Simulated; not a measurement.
# Offsets and T(E) for GaN/AlN, part 3 of 5

Is the second crystal in GaN/AlN a barrier for electrons, for holes, or both? The lead is GaN wurtzite(0001) and the layer set into it AlN wurtzite(0001), on a common net of side 3.22 Å (+0.0 % and +2.9 % against typed lattice constants near PBE's). Layer spacings come from each crystal relaxed along the normal on that net, and the joins take bond lengths estimated from both crystals. The first steps treat the bulk crystals alone. PBEsol has lattice constants of its own, so the true strain differs.

PBEsol DFT, plane waves, PAW files (the session's first sound run).

So far. Step 3 (The bulk crystal and its band edges, strain 0, crystal …): The searched edges give 1.76 eV, as on the mesh. Step 5 (Band edges, strain 0.0288, crystal AlN wurtzite(0001)): The searched edges give 3.41 eV, as on the mesh.

**7. Transmission through the layer, 24 atoms**

Level of this step: PBEsol DFT, plane waves, PAW files; ballistic transmission by layer matching, the first crystal as both leads.

System of this step: GaN (16) / AlN (8). The cell holds 24 atoms: 12 N, 8 Ga and 4 Al. Its edges and angles: a = 3.220 Å, b = 3.220 Å, c = 30.358 Å, α = 90.0°, β = 90.0°, γ = 120.0°. Regions: 0: GaN, 16 atoms (8 N and 8 Ga); 1: AlN, 8 atoms (4 N and 4 Al). The structure's axis is c.

A thicker layer on the same net, with the same lead.

File input.yaml:

```yaml
crystal:
  lattice:
    - [3.22, 0.0, 0.0]
    - [-1.61, 2.7886018002, 0.0]
    - [0.0, 0.0, 30.3579538262]
  atoms:
    - { symbol: "N", position: [0.3333333333, 0.6666666667, 0.0] }
    - { symbol: Ga, position: [0.6666666667, 0.3333333333, 0.0204645368] }
    - { symbol: "N", position: [0.6666666667, 0.3333333333, 0.0849154708] }
    - { symbol: Ga, position: [0.3333333333, 0.6666666667, 0.1053800076] }
    - { symbol: "N", position: [0.3333333333, 0.6666666667, 0.1698309416] }
    - { symbol: Ga, position: [0.6666666667, 0.3333333333, 0.1902954784] }
    - { symbol: "N", position: [0.6666666667, 0.3333333333, 0.2547464124] }
    - { symbol: Ga, position: [0.3333333333, 0.6666666667, 0.2752109492] }
    - { symbol: "N", position: [0.3333333333, 0.6666666667, 0.3396618832] }
    - { symbol: Ga, position: [0.6666666667, 0.3333333333, 0.36012642] }
    - { symbol: "N", position: [0.6666666667, 0.3333333333, 0.4245773539] }
    - { symbol: Ga, position: [0.3333333333, 0.6666666667, 0.4450418908] }
    - { symbol: "N", position: [0.3333333333, 0.6666666667, 0.5094928247] }
    - { symbol: Ga, position: [0.6666666667, 0.3333333333, 0.5299573615] }
    - { symbol: "N", position: [0.6666666667, 0.3333333333, 0.5944082955] }
    - { symbol: Ga, position: [0.3333333333, 0.6666666667, 0.6148728323] }
    - { symbol: "N", position: [0.3333333333, 0.6666666667, 0.6787579052] }
    - { symbol: Al, position: [0.6666666667, 0.3333333333, 0.6959371548] }
    - { symbol: "N", position: [0.6666666667, 0.3333333333, 0.7589269636] }
    - { symbol: Al, position: [0.3333333333, 0.6666666667, 0.7761062132] }
    - { symbol: "N", position: [0.3333333333, 0.6666666667, 0.8390960221] }
    - { symbol: Al, position: [0.6666666667, 0.3333333333, 0.8562752717] }
    - { symbol: "N", position: [0.6666666667, 0.3333333333, 0.9192650805] }
    - { symbol: Al, position: [0.3333333333, 0.6666666667, 0.9364443301] }
kpoints:
  mp_grid: { grid: [12, 12, 1] }
scf:
  occupations: { method: fixed }
  max_iter: 120
hamiltonian:
  xc: pbesol
output:
  eigenvalues: true
  transmission:
    leads: [[6, 10]]
    kpoints: [[0.0, 0.0]]
    e_range: [-1.5, 3.8]
    de: 0.07
  write_potential: true
  write_density: true
  volumetric_format: npy
  elf: true
```

Run with:

```sh
$ dft run input.yaml --threads 8 --pin off --max-ram 16384MiB --backend cpu --events-out ev --progress --plain --runs-dir out
```

Numbers of over 12 decimals in the logs are rounded to 6 here.

Output:

```text
[...]
Crystal: 24 atoms, lattice volume = 272.593 Å³
Basis set: ecut = 420 eV, 5417 PW (Γ)
Bands: 112, of which v1, the nominal top of the filled ones, is band 88 counted from 1 (87 counted from 0)
Symmetry: 6 space group operations
[...]
k-points: 19 of 144 (time reversal used)
[...]
SCF iter   1: F=—  HF=-36606.328793 eV  |F-HF|=—  |Δ(HF+E_count)|=         —  Δρ=1.18e-2  dr2=4.41e-1  ethr=1.77e-3  ⟨swp⟩=4.6  Hψ=6811  notcnv=0  defer=411
[...]
SCF iter   8: F=-36606.205927 eV  HF=-36606.205927 eV  |F-HF|=1.19e-8  |Δ(HF+E_count)|=   7.55e-9  Δρ=3.48e-6  dr2=3.63e-8  ethr=5.68e-11  ⟨swp⟩=13.5  Hψ=10731  notcnv=0
SCF 1 converged in 8 iterations: F = -36606.205927 eV  dr2 = 3.63e-8
[...]
transmission: 7 of 39 steps passed
transmission: 20 of 39 steps passed
transmission: 33 of 39 steps passed
transmission: 39 of 39 steps passed
SCF converged after 8 iterations
Free energy (F): -36606.205927 eV
[...]
Internal energy: -36606.205927 eV  (E = F + TS)
E sigma→0 (E₀):  -36606.205927 eV
Fermi energy:    9.147139 eV
[...]
--- Band table (eV; the first three rows and the last of 19) ---
  k-point 0: bands = [... 84 lower, 8.7923, 8.8212, 9.1471, 9.1471, 10.4753, 11.2665, 11.7113, 12.1407, ... 20 higher]
  k-point 1: bands = [... 84 lower, 8.7060, 8.7915, 8.8718, 9.0743, 10.9495, 11.6439, 12.0896, 12.5535, ... 20 higher]
  k-point 2: bands = [... 84 lower, 8.4055, 8.4788, 8.7334, 8.8736, 11.7564, 12.3317, 12.7680, 13.1974, ... 20 higher]
  k-point 18: bands = [... 84 lower, 7.1179, 7.1381, 7.7622, 7.7752, 13.2728, 13.8674, 14.2043, 14.5574, ... 20 higher]
--- Transmission ---
  basis      : 85 plane waves across, 39 finite elements along
  points     : 1, as listed
[...]
channels       : 0.000000e0 a spin
[...]
slowest decay  : 0.1260 /Å at (0.0000, 0.0000)
  junction   : crystal 0 to crystal 0, 11.60 to 36.80 Å
    transmission   : 0.000000e0 a spin
[...]
```

The job ended after 14 s (8 threads of Intel Xeon at 2.70GHz, shared host; peak memory 1.6 GiB).

The run converged, but its result is set aside: the leads' potential steps by 437 meV from one period to the next, far too much for a lead.

**8. Transmission through the layer, 28 atoms**

System of this step: GaN (16) / AlN (12). The cell holds 28 atoms: 14 N, 8 Ga and 6 Al. Cell: a = 3.220 Å, b = 3.220 Å, c = 35.225 Å, α = 90.0°, β = 90.0°, γ = 120.0°. Regions: 0: GaN, 16 atoms (8 N and 8 Ga); 1: AlN, 12 atoms (6 N and 6 Al). The structure's axis is c.

A thicker layer on the same net, with the same lead.

File input.yaml:

```yaml
crystal:
  lattice:
    - [3.22, 0.0, 0.0]
    - [-1.61, 2.7886018002, 0.0]
    - [0.0, 0.0, 35.2254909741]
  atoms:
    - { symbol: "N", position: [0.3333333333, 0.6666666667, 0.0] }
    - { symbol: Ga, position: [0.6666666667, 0.3333333333, 0.0176367013] }
    - { symbol: "N", position: [0.6666666667, 0.3333333333, 0.0731816611] }
    - { symbol: Ga, position: [0.3333333333, 0.6666666667, 0.0908183624] }
    - { symbol: "N", position: [0.3333333333, 0.6666666667, 0.1463633221] }
    - { symbol: Ga, position: [0.6666666667, 0.3333333333, 0.1640000235] }
    - { symbol: "N", position: [0.6666666667, 0.3333333333, 0.2195449832] }
    - { symbol: Ga, position: [0.3333333333, 0.6666666667, 0.2371816845] }
    - { symbol: "N", position: [0.3333333333, 0.6666666667, 0.2927266443] }
    - { symbol: Ga, position: [0.6666666667, 0.3333333333, 0.3103633456] }
    - { symbol: "N", position: [0.6666666667, 0.3333333333, 0.3659083053] }
    - { symbol: Ga, position: [0.3333333333, 0.6666666667, 0.3835450067] }
    - { symbol: "N", position: [0.3333333333, 0.6666666667, 0.4390899664] }
    - { symbol: Ga, position: [0.6666666667, 0.3333333333, 0.4567266677] }
    - { symbol: "N", position: [0.6666666667, 0.3333333333, 0.5122716275] }
    - { symbol: Ga, position: [0.3333333333, 0.6666666667, 0.5299083288] }
    - { symbol: "N", position: [0.3333333333, 0.6666666667, 0.5849656194] }
    - { symbol: Al, position: [0.6666666667, 0.3333333333, 0.5997710018] }
    - { symbol: "N", position: [0.6666666667, 0.3333333333, 0.654056738] }
    - { symbol: Al, position: [0.3333333333, 0.6666666667, 0.6688621204] }
    - { symbol: "N", position: [0.3333333333, 0.6666666667, 0.7231478565] }
    - { symbol: Al, position: [0.6666666667, 0.3333333333, 0.737953239] }
    - { symbol: "N", position: [0.6666666667, 0.3333333333, 0.7922389751] }
    - { symbol: Al, position: [0.3333333333, 0.6666666667, 0.8070443576] }
    - { symbol: "N", position: [0.3333333333, 0.6666666667, 0.8613300937] }
    - { symbol: Al, position: [0.6666666667, 0.3333333333, 0.8761354762] }
    - { symbol: "N", position: [0.6666666667, 0.3333333333, 0.9304212123] }
    - { symbol: Al, position: [0.3333333333, 0.6666666667, 0.9452265947] }
kpoints:
  mp_grid: { grid: [12, 12, 1] }
scf:
  occupations: { method: fixed }
  max_iter: 120
hamiltonian:
  xc: pbesol
output:
  eigenvalues: true
  dos: { projected: true, e_range: [-5, 7], de: 0.05 }
  transmission:
    leads: [[6, 10]]
    kpoints: [[0.0, 0.0]]
    e_range: [-1.5, 3.8]
    de: 0.07
  write_potential: true
  write_density: true
  volumetric_format: npy
checkpoint:
  write: b12.run
  compress: false
  write_wavefunctions: false
```

Output:

```text
[...]
Crystal: 28 atoms, lattice volume = 316.300 Å³
Basis set: ecut = 420 eV, 6297 PW (Γ)
Bands: 124, of which v1, the nominal top of the filled ones, is band 96 counted from 1 (95 counted from 0)
Symmetry: 6 space group operations
[...]
k-points: 19 of 144 (time reversal used)
[...]
SCF iter   1: F=—  HF=-38418.124632 eV  |F-HF|=—  |Δ(HF+E_count)|=         —  Δρ=1.16e-2  dr2=5.28e-1  ethr=1.77e-3  ⟨swp⟩=4.7  Hψ=7945  notcnv=0  defer=482
[...]
SCF iter   8: F=-38417.979879 eV  HF=-38417.979878 eV  |F-HF|=1.57e-8  |Δ(HF+E_count)|=   1.53e-8  Δρ=3.56e-6  dr2=4.24e-8  ethr=5.21e-11  ⟨swp⟩=12.8  Hψ=12993  notcnv=0
SCF 1 converged in 8 iterations: F = -38417.979879 eV  dr2 = 4.24e-8
[...]
transmission: 7 of 46 steps passed
transmission: 23 of 46 steps passed
transmission: 39 of 46 steps passed
transmission: 46 of 46 steps passed
SCF converged after 8 iterations
Free energy (F): -38417.979879 eV
[...]
Internal energy: -38417.979879 eV  (E = F + TS)
E sigma→0 (E₀):  -38417.979879 eV
Fermi energy:    9.148549 eV
[...]
--- Band table (eV; the first three rows and the last of 19) ---
  k-point 0: bands = [... 92 lower, 8.7402, 8.7661, 9.1485, 9.1485, 10.1540, 10.9829, 11.4894, 11.7512, ... 24 higher]
  k-point 1: bands = [... 92 lower, 8.6504, 8.7704, 8.8691, 9.0741, 10.6040, 11.3633, 11.8630, 12.1479, ... 24 higher]
  k-point 2: bands = [... 92 lower, 8.3994, 8.4178, 8.7249, 8.8706, 11.3916, 12.0471, 12.5187, 12.8316, ... 24 higher]
  k-point 18: bands = [... 92 lower, 7.1391, 7.1556, 7.8045, 7.8206, 12.7957, 13.4473, 13.8561, 14.1672, ... 24 higher]
--- Transmission ---
  basis      : 85 plane waves across, 46 finite elements along
  points     : 1, as listed
[...]
channels       : 0.000000e0 a spin
[...]
slowest decay  : 0.1075 /Å at (0.0000, 0.0000)
  junction   : crystal 0 to crystal 0, 14.18 to 44.25 Å
    transmission   : 0.000000e0 a spin
[...]
```

Elapsed: 19 s, on 8 threads; peak memory 1.9 GiB.

The run converged, but its result is set aside: the leads' potential steps by 668 meV from one period to the next, far too much for a lead.

**9. Band offsets**

This step: Band offsets by the line-up of averaged potentials, PBEsol DFT, plane waves, PAW files.

The middles of both crystals in the thickest stack are taken as bulk-like. The averaged potential there ties each bulk run's band edges to one scale.

File align.yaml:

```yaml
offset:
  left: { bulk: { run: GaN.run }, window: [5.58, 12.448], period: 5.1557 }
  right: { bulk: { run: AlN.run }, window: [24.262, 29.135], period: 4.8675 }
  interface: { run: b12.run, axis: 3 }
```

Run with:

```sh
$ dft align-bands align.yaml -- --threads 8 --pin off
```

Output:

```text
valence offset -0.582 eV, conduction offset +1.076 eV (right less left)
  left: levels by pbesol on the potential of pbesol; from 5.58 to 12.45 Å its average varies by 0.7401 eV and climbs by -0.7401; the bulk's density to 0.00 %
  right: levels by pbesol on the potential of pbesol; from 24.26 to 29.14 Å its average varies by 0.7859 eV and climbs by +0.7859; the bulk's density to 0.00 %
  line-up -0.0938 eV
  of the cell's run: the potential's macroscopic average varies by 0.7401 eV from 5.580 to 12.448 Å, more than 0.03 eV: the crystal is too thin there to have an interior, or the window reaches out of it, or the period is not the layers'; the potential's macroscopic average varies by 0.7859 eV from 24.262 to 29.135 Å, more than 0.03 eV: the crystal is too thin there to have an interior, or the window reaches out of it, or the period is not the layers'
```

Run time: 4.8 s. Hardware: 8 threads.

This step gave:

* valence-band offset: -0.5824 eV
* conduction-band offset: 1.076 eV
* line-up of the mean potentials: -0.09379 eV
* climb of the potential across the left window: -0.7401 eV
* climb of the potential across the right window: 0.7859 eV

The valence offset is -0.58 eV. The program warns that the averaged potential varies by up to 0.79 eV inside a window, over its limit of 0.03 eV, so these middles are not quite bulk-like. The climbs have opposite signs, a built-in field, so the offset depends on where the windows lie. By hand: the valence edge lies +4.226 eV from the mean potential in the first crystal and +3.738 eV in the second, and the means differ by -0.094 eV across the join, so the offset is (+3.738) − (+4.226) + (-0.094) = -0.582 eV.

**10. The alignment as a diagram**

This step: Band alignment, PBEsol DFT, plane waves, PAW files.

No new run: the edges on one scale.

The band alignment (eV, zero at the valence edge of the left side):

```
              conduction bottom  valence top
GaN (PBEsol)               1.76         0.00
AlN (PBEsol)               2.83        -0.58
```

(Continued in part 4 of 5.)

[Logs are printed without paths, hosts, clocks, repeated set-up lines and the standing remarks that a program may print on its own settings, such as how far it seeks lower states.]

[Hosts, paths, dates, database ids (printed as entryN), source tags and the programs' standing remarks are cut or masked in the printed files.]
